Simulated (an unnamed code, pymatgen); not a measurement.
# AgPb₂: diffraction from a script

Wanted: positions, intensities and indices of the lines of AgPb2. A made-up structure: cell and coordinates come from a PBEsol relaxation of a made-up starting structure.

Library: pymatgen 2026.9.24; kinematic powder X-ray diffraction, neutral independent atoms without anomalous dispersion, Lorentz-polarisation factor of an unpolarised beam without monochromator.

## Run 1: Co Kα (mean) X-rays, λ = 1.79026 Å

Contents of sample.cif:

```cif
data_sample
_cell_length_a 3.36662
_cell_length_b 3.36662
_cell_length_c 13.32847
_cell_angle_alpha 90.0000
_cell_angle_beta 90.0000
_cell_angle_gamma 90.0000
_space_group_name_H-M_alt 'I4/mmm'
_space_group_IT_number 139
loop_
_space_group_symop_operation_xyz
  'x,y,z'
  '-x,-y,-z'
  '-y,x,z'
  'y,-x,-z'
  '-x,-y,z'
  'x,y,-z'
  'y,-x,z'
  '-y,x,-z'
  'x,-y,-z'
  '-x,y,z'
  '-y,-x,-z'
  'y,x,z'
  '-x,y,-z'
  'x,-y,z'
  'y,x,-z'
  '-y,-x,z'
  'x+1/2,y+1/2,z+1/2'
  '-x+1/2,-y+1/2,-z+1/2'
  '-y+1/2,x+1/2,z+1/2'
  'y+1/2,-x+1/2,-z+1/2'
  '-x+1/2,-y+1/2,z+1/2'
  'x+1/2,y+1/2,-z+1/2'
  'y+1/2,-x+1/2,z+1/2'
  '-y+1/2,x+1/2,-z+1/2'
  'x+1/2,-y+1/2,-z+1/2'
  '-x+1/2,y+1/2,z+1/2'
  '-y+1/2,-x+1/2,-z+1/2'
  'y+1/2,x+1/2,z+1/2'
  '-x+1/2,y+1/2,-z+1/2'
  'x+1/2,-y+1/2,z+1/2'
  'y+1/2,x+1/2,-z+1/2'
  '-y+1/2,-x+1/2,z+1/2'
loop_
_atom_site_label
_atom_site_type_symbol
_atom_site_fract_x
_atom_site_fract_y
_atom_site_fract_z
_atom_site_occupancy
  Pb1 Pb 0.500000 0.500000 0.14621 1
  Ag1 Ag 0.000000 0.000000 0.000000 1
```

run.py:

```python
from pymatgen.analysis.diffraction.xrd import XRDCalculator
from pymatgen.core import Structure

s = Structure.from_file("sample.cif")
print(s.composition.formula, "|", len(s), "sites | density %.3f g/cm^3" % s.density)
calc = XRDCalculator(wavelength="CoKa", debye_waller_factors={"Pb": 0.26, "Ag": 0.38})
pat = calc.get_pattern(s, two_theta_range=(5, 100))
print("two_theta,d_spacing,intensity,reflections")
for tt, d, i, hkls in zip(pat.x, pat.d_hkls, pat.y, pat.hkls):
    if i < 0.1:
        continue
    print(f"{tt:.3f},{d:.4f},{i:.2f}," + " ".join("(" + " ".join(map(str, h["hkl"])) + ")x%d" % h["multiplicity"] for h in hkls))
```

```console
$ python run.py
```

```text
Ag2 Pb4 | 6 sites | density 11.482 g/cm^3
two_theta,d_spacing,intensity,reflections
31.166,3.3321,10.47,(0 0 4)x2
31.833,3.2641,12.62,(1 0 1)x8
38.975,2.6833,100.00,(1 0 3)x8
44.174,2.3806,39.87,(1 1 0)x4
47.526,2.2214,9.78,(0 0 6)x2
50.721,2.0899,4.99,(1 0 5)x8
55.048,1.9370,9.35,(1 1 4)x8
64.250,1.6833,13.30,(2 0 0)x4
64.997,1.6661,2.24,(0 0 8)x2
65.380,1.6574,8.48,(1 0 7)x8
66.891,1.6241,14.20,(1 1 6)x8
73.135,1.5025,4.27,(2 0 4)x8
73.499,1.4961,2.84,(2 1 1)x16
77.768,1.4259,27.67,(2 1 3)x16
81.958,1.3650,4.75,(1 1 8)x8
82.650,1.3556,3.68,(1 0 9)x8
83.702,1.3416,7.86,(2 0 6)x8
84.380,1.3328,1.07,(0 0 10)x2
86.127,1.3109,2.15,(2 1 5)x16
97.534,1.1903,5.14,(2 2 0)x4
98.215,1.1841,3.50,(2 0 8)x8
98.567,1.1810,7.24,(2 1 7)x16
```

It took 1.5 s on 4 threads of Arm Neoverse V1 (shared host), peak memory 0.17 GiB.

22 lines are printed; the strongest is 103 at 38.98° (d = 2.683 Å).

## Run 2: Co Kα (mean) X-rays, λ = 1.79026 Å

Contents of sample.cif:

```cif
data_sample
_cell_length_a 3.37672
_cell_length_b 3.36662
_cell_length_c 13.32847
_cell_angle_alpha 90.0000
_cell_angle_beta 90.0000
_cell_angle_gamma 90.0000
_space_group_name_H-M_alt 'P 1'
_space_group_IT_number 1
loop_
_space_group_symop_operation_xyz
  'x,y,z'
loop_
_atom_site_label
_atom_site_type_symbol
_atom_site_fract_x
_atom_site_fract_y
_atom_site_fract_z
_atom_site_occupancy
  Pb1 Pb 0.500000 0.500000 0.14621 1
  Pb2 Pb 0.000000 0.000000 0.35379 1
  Pb3 Pb 0.000000 0.000000 0.64621 1
  Pb4 Pb 0.500000 0.500000 0.85379 1
  Ag1 Ag 0.000000 0.000000 0.000000 1
  Ag2 Ag 0.500000 0.500000 0.500000 1
```

```console
$ python run.py
```

```text
Ag2 Pb4 | 6 sites | density 11.447 g/cm^3
two_theta,d_spacing,intensity,reflections
15.438,6.6642,0.14,(0 0 2)x2
31.166,3.3321,20.82,(0 0 4)x2
31.741,3.2733,12.65,(1 0 1)x4
31.833,3.2641,12.56,(0 1 1)x4
38.898,2.6884,100.00,(1 0 3)x4
38.975,2.6833,99.47,(0 1 3)x4
44.105,2.3841,79.67,(1 1 0)x4
47.526,2.2214,19.46,(0 0 6)x2
50.659,2.0923,4.98,(1 0 5)x4
50.721,2.0899,4.96,(0 1 5)x4
54.989,1.9389,18.65,(1 1 4)x8
64.035,1.6884,13.36,(2 0 0)x2
64.250,1.6833,13.23,(0 2 0)x2
64.997,1.6661,4.45,(0 0 8)x2
65.327,1.6586,8.46,(1 0 7)x4
65.380,1.6574,8.44,(0 1 7)x4
66.839,1.6253,28.32,(1 1 6)x8
72.933,1.5061,4.28,(2 0 4)x4
73.135,1.5025,4.25,(0 2 4)x4
73.297,1.4996,2.84,(2 1 1)x8
73.448,1.4970,2.83,(1 2 1)x8
77.570,1.4290,27.70,(2 1 3)x8
77.718,1.4267,27.56,(1 2 3)x8
81.909,1.3656,9.45,(1 1 8)x8
82.601,1.3562,3.67,(1 0 9)x4
82.650,1.3556,3.66,(0 1 9)x4
83.507,1.3442,7.86,(2 0 6)x4
83.702,1.3416,7.82,(0 2 6)x4
84.380,1.3328,2.13,(0 0 10)x2
85.933,1.3133,2.15,(2 1 5)x8
86.079,1.3115,2.15,(1 2 5)x8
97.338,1.1921,10.24,(2 2 0)x4
[... 4 lines left out ...]
```

Run time: 1.5 s on 4 threads of Arm Neoverse V1 (shared host), peak memory 0.17 GiB.

36 lines are printed; the strongest is 103 at 38.90° (d = 2.688 Å), with strain component xx, fractional coordinates held, strain = 0.003.

## Run 3: Co Kα (mean) X-rays, λ = 1.79026 Å

Changes to sample.cif:

```diff
@@ -2 +2 @@
-_cell_length_a 3.37672
+_cell_length_a 3.39356
```

```console
$ python run.py
```

```text
Ag2 Pb4 | 6 sites | density 11.390 g/cm^3
two_theta,d_spacing,intensity,reflections
15.438,6.6642,0.14,(0 0 2)x2
31.166,3.3321,20.64,(0 0 4)x2
31.589,3.2886,12.68,(1 0 1)x4
31.833,3.2641,12.45,(0 1 1)x4
38.770,2.6968,100.00,(1 0 3)x4
38.975,2.6833,98.59,(0 1 3)x4
43.990,2.3900,79.55,(1 1 0)x4
47.526,2.2214,19.29,(0 0 6)x2
50.556,2.0963,4.97,(1 0 5)x4
50.721,2.0899,4.92,(0 1 5)x4
54.891,1.9421,18.58,(1 1 4)x8
63.680,1.6968,13.46,(2 0 0)x2
64.250,1.6833,13.11,(0 2 0)x2
64.997,1.6661,4.41,(0 0 8)x2
65.239,1.6605,8.41,(1 0 7)x4
65.380,1.6574,8.36,(0 1 7)x4
66.752,1.6271,28.18,(1 1 6)x8
72.599,1.5120,4.29,(2 0 4)x4
72.964,1.5055,2.85,(2 1 1)x8
73.135,1.5025,4.21,(0 2 4)x4
73.365,1.4984,2.81,(1 2 1)x8
77.243,1.4341,27.75,(2 1 3)x8
77.637,1.4280,27.39,(1 2 3)x8
81.829,1.3668,9.39,(1 1 8)x8
82.521,1.3573,3.64,(1 0 9)x4
82.650,1.3556,3.63,(0 1 9)x4
83.186,1.3484,7.86,(2 0 6)x4
83.702,1.3416,7.75,(0 2 6)x4
84.380,1.3328,2.11,(0 0 10)x2
85.614,1.3173,2.15,(2 1 5)x8
85.999,1.3125,2.13,(1 2 5)x8
97.017,1.1950,10.18,(2 2 0)x4
[... 4 lines left out ...]
```

It took 1.5 s on 4 threads of Arm Neoverse V1 (shared host), peak memory 0.17 GiB.

36 lines are printed; the strongest is 103 at 38.77° (d = 2.697 Å), with strain component xx, fractional coordinates held, strain = 0.008.

## Run 4: Co Kα (mean) X-rays, λ = 1.79026 Å

Changes to sample.cif:

```diff
@@ -2 +2 @@
-_cell_length_a 3.39356
+_cell_length_a 3.41712
```

```console
$ python run.py
```

```text
Ag2 Pb4 | 6 sites | density 11.312 g/cm^3
two_theta,d_spacing,intensity,reflections
15.438,6.6642,0.14,(0 0 2)x2
31.166,3.3321,20.39,(0 0 4)x2
31.379,3.3101,12.73,(1 0 1)x4
31.833,3.2641,12.30,(0 1 1)x4
38.595,2.7086,100.00,(1 0 3)x4
38.975,2.6833,97.40,(0 1 3)x4
43.832,2.3982,79.38,(1 1 0)x4
47.526,2.2214,19.06,(0 0 6)x2
50.414,2.1018,4.95,(1 0 5)x4
50.721,2.0899,4.86,(0 1 5)x4
54.757,1.9465,18.48,(1 1 4)x8
63.190,1.7086,13.61,(2 0 0)x2
64.250,1.6833,12.95,(0 2 0)x2
64.997,1.6661,4.36,(0 0 8)x2
65.118,1.6633,8.35,(1 0 7)x4
65.380,1.6574,8.26,(0 1 7)x4
66.633,1.6297,27.98,(1 1 6)x8
72.139,1.5203,4.31,(2 0 4)x4
72.505,1.5137,2.86,(2 1 1)x8
73.135,1.5025,4.16,(0 2 4)x4
73.251,1.5004,2.79,(1 2 1)x8
76.793,1.4412,27.83,(2 1 3)x8
77.525,1.4297,27.16,(1 2 3)x8
81.718,1.3683,9.31,(1 1 8)x8
82.410,1.3588,3.61,(1 0 9)x4
82.650,1.3556,3.59,(0 1 9)x4
82.745,1.3543,7.85,(2 0 6)x4
83.702,1.3416,7.66,(0 2 6)x4
84.380,1.3328,2.09,(0 0 10)x2
85.174,1.3228,2.15,(2 1 5)x8
85.889,1.3139,2.11,(1 2 5)x8
96.576,1.1991,10.10,(2 2 0)x4
[... 4 lines left out ...]
```

Run time: 1.5 s on 4 threads of Arm Neoverse V1 (shared host), peak memory 0.17 GiB.

36 lines are printed; the strongest is 103 at 38.59° (d = 2.709 Å), with strain component xx, fractional coordinates held, strain = 0.015.

## Run 5: Co Kα (mean) X-rays, λ = 1.79026 Å

sample.cif:

```cif
data_sample
_cell_length_a 3.29929
_cell_length_b 3.29929
_cell_length_c 13.06190
_cell_angle_alpha 90.0000
_cell_angle_beta 90.0000
_cell_angle_gamma 90.0000
_space_group_name_H-M_alt 'I4/mmm'
_space_group_IT_number 139
loop_
_space_group_symop_operation_xyz
  'x,y,z'
  '-x,-y,-z'
  '-y,x,z'
  'y,-x,-z'
  '-x,-y,z'
  'x,y,-z'
  'y,-x,z'
  '-y,x,-z'
  'x,-y,-z'
  '-x,y,z'
  '-y,-x,-z'
  'y,x,z'
  '-x,y,-z'
  'x,-y,z'
  'y,x,-z'
  '-y,-x,z'
  'x+1/2,y+1/2,z+1/2'
  '-x+1/2,-y+1/2,-z+1/2'
  '-y+1/2,x+1/2,z+1/2'
  'y+1/2,-x+1/2,-z+1/2'
  '-x+1/2,-y+1/2,z+1/2'
  'x+1/2,y+1/2,-z+1/2'
  'y+1/2,-x+1/2,z+1/2'
  '-y+1/2,x+1/2,-z+1/2'
  'x+1/2,-y+1/2,-z+1/2'
  '-x+1/2,y+1/2,z+1/2'
  '-y+1/2,-x+1/2,-z+1/2'
  'y+1/2,x+1/2,z+1/2'
  '-x+1/2,y+1/2,-z+1/2'
  'x+1/2,-y+1/2,z+1/2'
  'y+1/2,x+1/2,-z+1/2'
  '-y+1/2,-x+1/2,z+1/2'
loop_
_atom_site_label
_atom_site_type_symbol
_atom_site_fract_x
_atom_site_fract_y
_atom_site_fract_z
_atom_site_occupancy
  Pb1 Pb 0.500000 0.500000 0.14621 1
  Ag1 Ag 0.000000 0.000000 0.000000 1
```

```console
$ python run.py
```

```text
Ag2 Pb4 | 6 sites | density 12.199 g/cm^3
two_theta,d_spacing,intensity,reflections
31.819,3.2655,10.53,(0 0 4)x2
32.500,3.1988,12.71,(1 0 1)x8
39.803,2.6296,100.00,(1 0 3)x8
45.125,2.3330,39.75,(1 1 0)x4
48.558,2.1770,9.73,(0 0 6)x2
51.832,2.0481,4.95,(1 0 5)x8
56.270,1.8983,9.31,(1 1 4)x8
65.724,1.6496,13.17,(2 0 0)x4
66.493,1.6327,2.21,(0 0 8)x2
66.887,1.6242,8.43,(1 0 7)x8
68.443,1.5916,14.07,(1 1 6)x8
74.880,1.4724,4.26,(2 0 4)x8
75.255,1.4662,2.84,(2 1 1)x16
79.667,1.3974,27.59,(2 1 3)x16
84.006,1.3377,4.75,(1 1 8)x8
84.723,1.3285,3.69,(1 0 9)x8
85.814,1.3148,7.90,(2 0 6)x8
86.518,1.3062,1.08,(0 0 10)x2
88.333,1.2847,2.17,(2 1 5)x16
```

Time and hardware: 1.5 s on 4 threads of Arm Neoverse V1 (shared host), peak memory 0.17 GiB.

19 lines are printed; the strongest is 103 at 39.80° (d = 2.630 Å), with all axes scaled by 0.98.

**Reading.** The cell of run 1 is tetragonal, I4/mmm. All indices obey h+k+l=2n, so the lattice is body-centred (I). The space group sets no further condition on zones or rows. Absences alone leave I4, I-4, I4/m, I422, I4mm, I-4m2, I-42m and I4/mmm; intensities must choose among them.

[Logs are printed without paths, hosts, clocks, repeated set-up lines and the standing remarks that a program may print on its own settings, such as how far it seeks lower states.]

[A formula made up here can match a known compound.]
